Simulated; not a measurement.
## What LiTaS3 (model cell, started as cubic perovskite with Ta in the octahedra) distorts into

Which phase does LiTaS3 (model cell, started as cubic perovskite with Ta in the octahedra) fall into along its unstable mode, and how much energy does it gain?

Method: DFT PBEsol, scalar-relativistic, plane waves, PAW; PAW set soft_1.

The structure was built from a prototype and need not be the compound's stable phase.

## Step 1: The starting structure

The structure is cubic, space group Pm-3m (No. 221). The conventional cell has a = 4.770 Å, b = 4.770 Å, c = 4.770 Å, α = 90.00°, β = 90.00°, γ = 90.00°. Li has 12 S at 3.37 Å nearest. Ta has 6 S at 2.39 Å nearest. Nearest to S lie 2 Ta at 2.39 Å. Farther neighbours and most contacts between anions are not listed.

## Step 2: Response at finite wavevector

The cell comes from relaxations at this level that are not shown. Stability and thermal properties need the whole zone. Linear response on a 2×2×2 q mesh gives force constants as far as a supercell of that size would.

Input file input.yaml:

```yaml
crystal:
  lattice:
    - [4.7703316616, 0.0, 0.0]
    - [0.0, 4.7703316616, 0.0]
    - [0.0, 0.0, 4.7703316616]
  atoms:
    - { symbol: Li, position: [0.0, 0.0, 0.0] }
    - { symbol: Ta, position: [0.5, 0.5, 0.5] }
    - { symbol: S, position: [0.5, 0.5, 0.0] }
    - { symbol: S, position: [0.5, 0.0, 0.5] }
    - { symbol: S, position: [0.0, 0.5, 0.5] }
kpoints:
  mp_grid: { grid: [8, 8, 8] }
hamiltonian:
  xc: pbesol
  pseudopotentials: { kind: paw, paw: { folder: soft_1 }, xc_functional: pbe }
scf:
  occupations: { method: methfessel_paxton, width: 0.2 }
output:
  eigenvalues: true
phonons:
  method: dfpt
  qmesh: [2, 2, 2]
  temperatures: { t_max: 1000, t_step: 50 }
  qpath:
    path:
      - [[0.0, 0.0, 0.0], [0.0, 0.5, 0.0], [0.5, 0.5, 0.0], [0.0, 0.0, 0.0], [0.5, 0.5, 0.5], [0.0, 0.5, 0.0]]
      - [[0.5, 0.5, 0.5], [0.5, 0.5, 0.0]]
    npoints: 10
```

On the command line:

```sh
> dft run input.yaml --threads 8 --pin off --max-ram 16384MiB --backend cpu --events-out ev --progress --plain --runs-dir out
```

Numbers of over 12 decimals in the logs are rounded to 6 here.

Log:

```text
Engine: dft, aarch64-unknown-linux-gnu
Pseudopotentials: kind: paw
Pseudopotential: Li, paw, valence charge 3, recommended cutoff 420 eV (normal), soft_1/Li.paw
Pseudopotential: Ta, paw, valence charge 13, recommended cutoff 420 eV (normal), soft_1/Ta.paw
Pseudopotential: S, paw, valence charge 6, recommended cutoff 420 eV (normal), soft_1/S.paw
Functional definition: PBEsol
  exchange = pbesol_x
  correlation = pbesol_c
Crystal: 5 atoms, lattice volume = 108.554 Å³
Basis set: ecut = 420 eV, 2103 PW (Γ), exchange–correlation on 64×64×64 points (8 copies of the dense FFT grid, shifted against one another)
Bands: 22, of which v1, the nominal top of the filled ones, is band 17 counted from 1 (16 counted from 0)
Symmetry: 48 space group operations
k-points: 35 of 512
Non-local potential: Li, projectors of the file, l = 0: 3, l = 1: 2, l = 2: 1
Non-local potential: Ta, projectors of the file, l = 0: 3, l = 1: 2, l = 2: 2, l = 3: 1
Non-local potential: S, projectors of the file, l = 0: 2, l = 1: 2, l = 2: 1
PAW form: soft (Blöchl's): semilocal exchange-correlation on the pseudo side does not see the compensation charge
PAW frozen core: Ta, regenerated for the run's functional, and the local potential with it (the file was generated under x = pbe(κ = 0.804, μ = 0.219515), c = pbe(β = 0.066725))
PAW frozen core: S, regenerated for the run's functional, and the local potential with it (the file was generated under x = pbe(κ = 0.804, μ = 0.219515), c = pbe(β = 0.066725))
PAW one-centre angular grid: Li, 110 points (default); XC on 64 Gauss nodes
PAW one-centre angular grid: Ta, 590 points (default); XC on 64 Gauss nodes
PAW one-centre angular grid: S, 110 points (default); XC on 64 Gauss nodes
Initial density: superposition of atomic densities (chi_scale 0.1, normalization cell, long waves kept (reshape's long-wave potential 0.00 eV rms))
Initial wavefunctions: pseudopotential atomic-orbital guess
Functional: x = pbesol(κ = 0.804, μ = 0.123457), c = pbesol(β = 0.046)
SCF iter   1: F=—  HF=-12669.310955 eV  |F-HF|=—  |Δ(HF+E_count)|=         —  Δρ=3.06e-2  dr2=1.79e0  ethr=3.10e-3  ⟨swp⟩=6.1  Hψ=4118  notcnv=0
preconditioner: auto → Kerker (q_TF=auto, 2.248 Å⁻¹)  [metal: Δε(μ)=0.015 eV  Ē_g=7.791 eV  σ=0.200 eV  W_gap=0.06  n_scr=18 (ndim 8)  ℏωp=17.5 eV  f_vac=0.000  D(μ)=4.43/eV (n_scr^D=32)]
SCF iter   2: F=—  HF=-12669.045177 eV  |F-HF|=—  |Δ(HF+E_count)|=   2.66e-1  S|Δr|=    0.00e0  Δρ=1.70e-2  dr2=6.10e-1  ethr=3.10e-3  ⟨swp⟩=1.1  Hψ=1063  notcnv=0
SCF iter   3: F=—  HF=-12668.919152 eV  |F-HF|=—  |Δ(HF+E_count)|=   1.26e-1  S|Δr|=    0.00e0  Δρ=4.17e-3  dr2=5.46e-2  ethr=1.80e-3  ⟨swp⟩=3.0  Hψ=1291  notcnv=0
SCF iter   4: F=—  HF=-12668.913041 eV  |F-HF|=—  |Δ(HF+E_count)|=   6.11e-3  S|Δr|=    0.00e0  Δρ=1.49e-3  dr2=8.04e-3  ethr=1.61e-4  ⟨swp⟩=1.9  Hψ=1285  notcnv=0  defer=15
SCF iter   5: F=—  HF=-12668.911948 eV  |F-HF|=—  |Δ(HF+E_count)|=   1.09e-3  S|Δr|=    0.00e0  Δρ=5.60e-4  dr2=6.07e-4  ethr=2.37e-5  ⟨swp⟩=2.2  Hψ=1056  notcnv=0  defer=15
SCF iter   6: F=—  HF=-12668.911915 eV  |F-HF|=—  |Δ(HF+E_count)|=   3.33e-5  S|Δr|=    0.00e0  Δρ=1.61e-4  dr2=3.90e-5  ethr=1.79e-6  ⟨swp⟩=2.1  Hψ=987  notcnv=0  defer=15
SCF iter   7: F=—  HF=-12668.911944 eV  |F-HF|=—  |Δ(HF+E_count)|=   2.92e-5  S|Δr|=    0.00e0  Δρ=3.55e-5  dr2=1.89e-6  ethr=1.15e-7  ⟨swp⟩=2.0  Hψ=1303  notcnv=0  defer=15
SCF iter   8: F=—  HF=-12668.911948 eV  |F-HF|=—  |Δ(HF+E_count)|=   4.43e-6  S|Δr|=    0.00e0  Δρ=1.05e-5  dr2=1.58e-7  ethr=5.55e-9  ⟨swp⟩=2.1  Hψ=1063  notcnv=0  defer=15
SCF iter   9: F=—  HF=-12668.911948 eV  |F-HF|=—  |Δ(HF+E_count)|=   1.66e-7  S|Δr|=    0.00e0  Δρ=1.85e-6  dr2=3.43e-9  ethr=4.63e-10  ⟨swp⟩=2.1  Hψ=1061  notcnv=0  defer=15
SCF iter  10: F=—  HF=-12668.911948 eV  |F-HF|=—  |Δ(HF+E_count)|=   6.39e-9  S|Δr|=    0.00e0  Δρ=4.29e-7  dr2=2.46e-10  ethr=1.01e-11  ⟨swp⟩=2.0  Hψ=1312  notcnv=0  defer=15
SCF iter  11: F=-12668.911948 eV  HF=-12668.911948 eV  |F-HF|=1.82e-12  |Δ(HF+E_count)|=  2.62e-10  S|Δr|=    0.00e0  Δρ=7.98e-8  dr2=7.69e-12  ethr=1.00e-12  ⟨swp⟩=9.4  Hψ=4683  notcnv=0
SCF 1 converged in 11 iterations: F = -12668.911948 eV  dr2 = 7.69e-12
  greatest PAW one-centre occupation: 0.999 electrons in one spin orbital (limit 2), on the Li atom at site 0 (counted from 0), in its partial waves of l = 0
Initial density: read from a saved state, or passed on in memory by an earlier SCF of this step, an earlier step, the calling program or the single point that the run made first
iter 1 solved again at ethr=1.74e-6 eV; its pass at ethr=3.10e-3 eV (dr2=5.93e-4 eV) is discarded
SCF iter   1: F=—  HF=-12668.911948 eV  |F-HF|=—  |Δ(HF+E_count)|=         —  Δρ=2.21e-6  dr2=3.69e-9  ethr=1.74e-6  ⟨swp⟩=3.1  Hψ=6149  notcnv=0
eigensolver tolerance schedule: the retry pair's looser diagonalisation over-reported the residual by 160849.10 of it (diagonalisation noise at an unbounded share of the residual, at the tolerance the schedule requests for it); recorded, not acted on — ethr = c·dr2/N_el stays at c = 1.0e-1
preconditioner: auto → LDOS  [insulator: Δε(μ)=0.130 eV  Ē_g=7.866 eV  σ=0.200 eV  W_gap=0.52  n_scr=18 (ndim 8)  ℏωp=17.5 eV  f_vac=0.016  D(μ)=1.69/eV (n_scr^D=6)  ε∞_Penn≈5.9  β→1.0]
SCF iter   2: F=—  HF=-12668.911948 eV  |F-HF|=—  |Δ(HF+E_count)|=   7.74e-7  S|Δr|=    0.00e0  Δρ=2.53e-6  dr2=5.62e-9  ethr=1.08e-11  ⟨swp⟩=4.6  Hψ=2260  notcnv=0
SCF iter   3: F=—  HF=-12668.911948 eV  |F-HF|=—  |Δ(HF+E_count)|=   1.26e-9  S|Δr|=    0.00e0  Δρ=1.17e-6  dr2=9.79e-10  ethr=1.08e-11  ⟨swp⟩=2.0  Hψ=1186  notcnv=0
SCF iter   4: F=—  HF=-12668.911948 eV  |F-HF|=—  |Δ(HF+E_count)|=  1.27e-10  S|Δr|=    0.00e0  Δρ=8.00e-7  dr2=4.98e-10  ethr=2.88e-12  ⟨swp⟩=1.0  Hψ=770  notcnv=0
SCF iter   5: F=—  HF=-12668.911948 eV  |F-HF|=—  |Δ(HF+E_count)|=  5.82e-11  S|Δr|=    0.00e0  Δρ=5.72e-7  dr2=2.50e-10  ethr=1.47e-12  ⟨swp⟩=1.0  Hψ=770  notcnv=0
SCF iter   6: F=-12668.911948 eV  HF=-12668.911948 eV  |F-HF|=3.64e-12  |Δ(HF+E_count)|=  6.00e-11  S|Δr|=    0.00e0  Δρ=3.41e-8  dr2=8.42e-13  ethr=1.00e-12  ⟨swp⟩=2.1  Hψ=2437  notcnv=0
SCF 2 converged in 6 iterations: F = -12668.911948 eV  dr2 = 8.42e-13
phonons: the bands overlap, so this run is a metal and interpolates without the dipole-dipole term. If the crystal is really an insulator or semiconductor, its LO-TO splitting is missing
NSCF: frozen V_eff on 35 k-points
WARN: eigensolver did not converge in 12 slots of this pass, the one above among them; of largest residual over every band (k=31): 1 band(s) unlocked (lowest unlocked band 21, counted from 0; max residual 1.36e-2 eV among the unlocked bands, 1.36e-2 eV over every band); of lowest unlocked band (k=0): band 21
NSCF: frozen V_eff on 125 k-points
DFPT response loops at q = (0, 0, 0) (fractional): preconditioner auto → Kerker (q_TF=auto, 2.248 Å⁻¹) (partly filled bands, converged f_vac=0.016); β = 1.00, the filter's whole step (`scf.mixing.beta` (0.50) is not read by the response loops under this deck's `scf.mixing.preconditioner`; to damp them name `kerker` or `kerker_dos`, under which they read `scf.mixing.beta`, and type it under 1.00, their step now; both keys bind the ground state too); Broyden in place of MSR1
NSCF: frozen V_eff on 250 k-points
DFPT response loops at q = (0, 0, -0.5) (fractional): mixed as the last ones told, above
NSCF: frozen V_eff on 250 k-points
DFPT response loops at q = (0, -0.5, -0.5) (fractional): mixed as the last ones told, above
NSCF: frozen V_eff on 250 k-points
DFPT response loops at q = (-0.5, -0.5, -0.5) (fractional): mixed as the last ones told, above
SCF converged after 11 iterations
Stability not checked: this state was not tested for a lower state beside it, because cold or Methfessel-Paxton smearing, or corrected tetrahedra, fill the levels in a way that the test cannot read (fill_not_monotonic; see scf.lower_state_search)
Free energy (F): -12668.911948 eV
Harris-Foulkes:  -12668.911948 eV  (|F-HF|=1.82e-12)
Internal energy: -12668.915412 eV  (E = F + TS)
E sigma→0 (E₀):  -12668.912814 eV
Entropy (-TS):   0.003463 eV (0.693 meV/atom)
Fermi energy:    6.144725 eV
Step filling:    the computed levels leave a gap of 0.1305 eV = 0.7 smearing widths at the electron count; against every level under it full and every level over it empty, smearing changes F+E_penalty+E_count by +4.726 meV and its σ→0 estimate by +3.861 meV
--- Per-component energies (eV) ---
  E_band       = -366.229504
  E_kinetic    = 723.524629
  E_local      = -1927.085103  (includes V_loc(G=0)·N_el)
  E_nonlocal   = 75.617315
  E_hartree    = 701.745259
  E_xc         = -590.672756
  E_vxc        = -491.291299  (∫ρ·V_xc dr)
  E_paw        = -9980.675468  (= ΣΔE_a)
  E_vpaw       = -150.485837  (= ΣTr[D̂ρ^β])
  E_aug_tail   = 0.000360  (compensation charges beyond the density's cutoff)
  E_ewald      = -1671.769209
  E_core_change = 0.399561  (= ΣΔE_core)
  E_smearing   = 0.003463  (= −TS)
  E_closure    = -0.000000  (closes the sum)
  Σ components = -12668.911948   (vs F -12668.911948, Δ=0.00e0)
--- Band table (eV; the first three rows and the last of 35) ---
  k-point 0: bands = [... 13 lower, 4.8180, 5.4032, 5.4032, 5.4032, 5.4200, 5.4200, 5.4200, 8.1426, ... 1 higher]
  k-point 1: bands = [... 13 lower, 4.7381, 4.8152, 5.2177, 5.2177, 5.4287, 6.2613, 6.2613, 8.1517, ... 1 higher]
  k-point 2: bands = [... 13 lower, 3.9793, 4.5576, 5.2257, 5.2257, 5.4498, 7.2693, 7.2693, 8.1702, ... 1 higher]
  k-point 34: bands = [... 13 lower, 1.2156, 6.2480, 6.2480, 6.2480, 8.4899, 8.8941, 8.8941, 8.8941, ... 1 higher]
--- Phonons (Γ-DFPT): 4 representative perturbations + reference (Σ response iterations 12) ---
  ASR residual: 2.978e-5 → 0.000e0 eV/Å²; symmetrization residual: 8.643e-7 eV/Å²
  ASR residual per site (eV/Å²): 4.76e-6 2.98e-5 2.04e-5 2.04e-5 2.04e-5
  Γ frequencies (cm⁻¹): -176.61 -176.61 -176.61 0.00 0.00 0.00 40.43 40.43 40.43 56.86 56.86 56.86 363.09 363.09 363.09
--- Phonons (arbitrary-q DFPT): 4 irreducible q on the 2×2×2 mesh ---
  q = [0.0000, 0.0000, 0.0000] (star 1, of the zone-centre solve; hermiticity 1.33e-7, symmetrization 5.99e-14): -176.61 -176.61 -176.61 -0.00 0.00 0.00 40.43 40.43 40.43 56.86 56.86 56.86 363.09 363.09 363.09
  q = [0.0000, 0.0000, -0.5000] (star 3, 9 solved perturbations in 975 linear systems a pass and spin channel, the states on 125 of 512 k-point pairs; hermiticity 2.01e-7, symmetrization 2.22e-8): -169.66 -169.66 -134.73 -25.44 -25.44 52.85 52.85 95.38 123.61 135.94 135.94 193.71 360.05 360.05 456.92
  q = [0.0000, -0.5000, -0.5000] (star 3, 9 solved perturbations in 975 linear systems a pass and spin channel, the states on 125 of 512 k-point pairs; hermiticity 6.18e-7, symmetrization 4.22e-7): -164.37 -164.37 -159.51 -130.82 -34.78 117.81 117.81 130.16 130.16 188.81 188.81 196.65 204.67 357.47 490.94
  q = [-0.5000, -0.5000, -0.5000] (star 1, 4 solved perturbations in 350 linear systems a pass and spin channel, the states on 125 of 512 k-point pairs; hermiticity 3.65e-8, symmetrization 2.18e-8): -167.50 -167.50 -167.50 -142.81 -142.81 -130.08 -130.08 -130.08 172.13 172.13 172.13 202.94 202.94 202.94 516.16
  sum rule: each row above includes the acoustic sum rule's correction from the zone centre's row sums; it moved no ω² by more than (0.43 cm⁻¹)²
  mesh force constants: q→R imaginary residual 2.40e-18; ASR residual 2.978e-5 → 0.000e0 eV/Å²; symmetrization residual 1.243e-14 eV/Å²
  interpolated dispersion: 62 rows × 15 modes
  density of states and harmonic sums: on the 14×14×14 q-mesh, interpolated from the force constants of a 2×2×2 supercell (no non-analytic term)
  largest difference from the sums on the solved wave vectors: F 2.26e-1 eV, S 3.00e-4 and C_V 7.60e-5 eV/K
  zero-point energy: 0.120400 eV/cell   skipped modes (ω ≤ 0): 575, of them read as no rigid motion or as one in doubt: 572 (4.630e0 modes/cell left out, lowest -176.61 cm⁻¹)   left out of the sums: 3.09e-1 of the cell's modes: C_V's classical limit lies that fraction below 3 k_B per atom; for a crystal, a wire or a layer, F and S can be off by more, and a phonons.interpolated_qmesh denser along its periods is the remedy for the sampling
```

It took 66 s on 8 threads of Arm Neoverse V2, shared host; peak memory 1.1 GiB.

Reading the cycles: dr2 is the Hartree energy of the density residual (eV), the measure of convergence; HF is the Harris–Foulkes estimate of the energy, which meets the free energy F at convergence.

This step gave:

```yaml
volume_per_atom: 21.71 Å³
gap_on_the_k_mesh: 0 eV
sum_rule_residual_before_enforcement: 2.98e-5 eV/Å²
lowest_frequency_on_the_path: -176.6 cm⁻¹
point_group: m-3m
highest_frequency_on_the_path_or_at_a_solved_wavevector: 516.2 cm⁻¹
highest_optical_mode_at_the_zone_centre_no_lo_to_term: 363.1 cm⁻¹
lowest_optical_zone_centre_mode: -176.6 cm⁻¹
lowest_mode_on_the_q_mesh_acoustic_modes_at_gamma_apart: -176.6 cm⁻¹
```

Frequencies (cm⁻¹) solved at each irreducible wavevector; negative means imaginary. Frequencies by wavevector, by row:

```csv
q in reciprocal lattice units,star,mode 1,mode 2,mode 3,mode 4,mode 13,mode 14,mode 15
0 0 0,1,-176.6,-176.6,-176.6,0,363.1,363.1,363.1
0 0 -0.5,3,-169.7,-169.7,-134.7,-25.4,360.1,360.1,456.9
0 -0.5 -0.5,3,-164.4,-164.4,-159.5,-130.8,204.7,357.5,490.9
-0.5 -0.5 -0.5,1,-167.5,-167.5,-167.5,-142.8,202.9,202.9,516.2
```

Interpolated from a 2×2×2 q mesh. The phonon branches at the labelled points (cm⁻¹):

```csv
point,branch 1,branch 2,branch 3,branch 4,branch 12,branch 13,branch 14,branch 15
Γ,-177,-177,-177,0,57,363,363,363
halfway,-173,-173,-155,-14,140,362,362,409
X,-170,-170,-135,-25,194,360,360,457
halfway,-167,-165,-153,-82,200,288,359,477
M,-164,-164,-160,-131,197,205,358,491
halfway,-169,-164,-161,-59,170,323,361,447
Γ,-177,-177,-177,0,57,363,363,363
halfway,-164,-164,-163,-63,176,299,299,480
R,-168,-168,-168,-143,203,203,203,516
halfway,-166,-165,-160,-89,203,242,272,501
X,-170,-170,-135,-25,194,360,360,457
jump to R,-168,-168,-168,-143,203,203,203,516
halfway,-166,-166,-164,-130,197,204,222,512
M,-164,-164,-160,-131,197,205,358,491
```

Symmetry leaves 4 wavevectors to solve. The lowest mode among them, the acoustic zeros apart, lies at Γ and is imaginary, 176.6i cm⁻¹, so the energy falls along it.

## Step 3: The mode frozen in, largest atomic shift 0 Å

The mode followed lies at Γ with frequency 176.6i cm⁻¹ and is 3-fold degenerate, the softest among the wavevectors solved. At small amplitude the distorted cell has space group no. 99 by a symmetry search on the positions. The undistorted cell that holds it gives the zero of energy on the same k mesh.

input.yaml, the sections that differ from step 2:

```yaml
output:
  forces: true
  stress: true
  eigenvalues: true
# crystal, kpoints, hamiltonian, scf: as in step 2
# phonons: removed
```

Log:

```text
[...]
Crystal: 5 atoms, lattice volume = 108.554 Å³
Basis set: ecut = 420 eV, 2103 PW (Γ), exchange–correlation on 64×64×64 points (8 copies of the dense FFT grid, shifted against one another)
Bands: 22, of which v1, the nominal top of the filled ones, is band 17 counted from 1 (16 counted from 0)
Symmetry: 48 space group operations
[...]
k-points: 35 of 512
[...]
k-point 0: bands = [... 13 lower, 4.8180, 5.4032, 5.4032, 5.4032, 5.4200, 5.4200, 5.4200, 8.1426, ... 1 higher]
  k-point 1: bands = [... 13 lower, 4.7381, 4.8152, 5.2177, 5.2177, 5.4287, 6.2613, 6.2613, 8.1517, ... 1 higher]
  k-point 2: bands = [... 13 lower, 3.9793, 4.5576, 5.2257, 5.2257, 5.4498, 7.2693, 7.2693, 8.1702, ... 1 higher]
  k-point 34: bands = [... 13 lower, 1.2156, 6.2480, 6.2480, 6.2480, 8.4899, 8.8941, 8.8941, 8.8941, ... 1 higher]
[key lines of the parts left out:]
SCF converged after 9 iterations
Free energy (F): -12668.911948 eV
Fermi energy:    6.144725 eV
P = ⅓ Tr σ = -0.0068 GPa (-0.068 kbar)
```

Wall time 1.3 s (8 threads); peak memory 0.47 GiB; 5.1 s of CPU time.

Numbers from this step:

```yaml
pressure: -0.006770 GPa
energy_from_the_undistorted_cell: 0 meV/atom
```

The run ends at a pressure of -0.01 GPa.

## Step 4: The mode frozen in, largest atomic shift 0.6 Å

The atoms are moved along the unstable eigenvector, the largest shift by 0.6 Å, with the cell fixed.

input.yaml, the sections that differ from step 3:

```yaml
crystal:
  lattice:
    - [4.7703316616, 0.0, 0.0]
    - [0.0, 4.7703316616, 0.0]
    - [0.0, 0.0, 4.7703316616]
  atoms:
    - { symbol: Li, position: [0.0, 0.1257774181, 0.0] }
    - { symbol: Ta, position: [0.5, 0.4992094327, 0.5] }
    - { symbol: S, position: [0.5, 0.491089919, 0.0] }
    - { symbol: S, position: [0.5, -0.0049447727, 0.5] }
    - { symbol: S, position: [0.0, 0.491089919, 0.5] }
# kpoints, hamiltonian, scf, output: as in step 3
```

Log:

```text
[...]
Crystal: 5 atoms, lattice volume = 108.554 Å³
Basis set: ecut = 420 eV, 2103 PW (Γ), exchange–correlation on 64×64×64 points (8 copies of the dense FFT grid, shifted against one another)
Bands: 22, of which v1, the nominal top of the filled ones, is band 17 counted from 1 (16 counted from 0)
Symmetry: 8 space group operations
[...]
k-points: 75 of 512 (time reversal used)
[...]
k-point 0: bands = [... 13 lower, 4.7287, 5.2453, 5.2453, 5.3203, 5.3471, 5.4492, 5.4492, 8.0680, ... 1 higher]
  k-point 1: bands = [... 13 lower, 4.6013, 4.7734, 5.1209, 5.1563, 5.4310, 6.1392, 6.1872, 8.0885, ... 1 higher]
  k-point 2: bands = [... 13 lower, 3.9067, 4.4580, 5.1279, 5.1495, 5.4559, 7.1420, 7.1872, 8.1093, ... 1 higher]
  k-point 74: bands = [... 13 lower, 1.1951, 6.0997, 6.1903, 6.1903, 8.6039, 8.8486, 8.8687, 8.8687, ... 1 higher]
[key lines of the parts left out:]
SCF converged after 9 iterations
Free energy (F): -12669.042340 eV
Fermi energy:    6.061263 eV
P = ⅓ Tr σ = 0.2523 GPa (2.523 kbar)
```

Run time: 2.2 s. Hardware: 8 threads; peak memory 0.49 GiB; 16 s of CPU time.

This step gave:

| Quantity | Value |
| --- | --- |
| pressure | 0.2523 GPa |
| energy from the undistorted cell | -26.04 meV/atom |

The energy, extrapolated to zero smearing, is -26.04 meV/atom against the undistorted cell.

The run ends at a pressure of 0.25 GPa, with forces up to 0.35 eV/Å.

## Step 5: Energy along the mode, all amplitudes (two of the runs are shown above)

An imaginary frequency means negative curvature, so the energy should fall and then rise again as anharmonic terms take over.

This step gave:

```yaml
depth_at_the_lowest_point_sampled: 26.04 meV/atom
largest_atomic_shift_at_that_point: 0.6 Å
```

The energy from the parent by largest atomic shift:

```csv
largest atomic shift (Å),energy from the parent (meV/atom)
0.000,0
0.040,-0.134
0.080,-0.536
0.140,-1.63
0.220,-3.98
0.320,-8.25
0.450,-15.6
0.600,-26.0
```

Displacement at unit largest shift by atom:

```csv
atom,x (Å),y (Å),z (Å),size
Li1,0.00,1.00,0.00,1.00
Ta2,0.00,-0.01,0.00,0.01
S3,0.00,-0.07,0.00,0.07
S4,0.00,-0.04,0.00,0.04
S5,0.00,-0.07,0.00,0.07
```

The lowest of the steps tried is the last one, at 0.6 Å, 26.0 meV/atom below the parent; the bottom of the well need not coincide with a step.

(Continued in part 2 of 2.)

[Logs are printed without paths, hosts, clocks, repeated set-up lines and the standing remarks that a program may print on its own settings, such as how far it seeks lower states.]

[Hosts, paths, dates, database ids (printed as entryN), source tags and the programs' standing remarks are cut or masked in the printed files.]
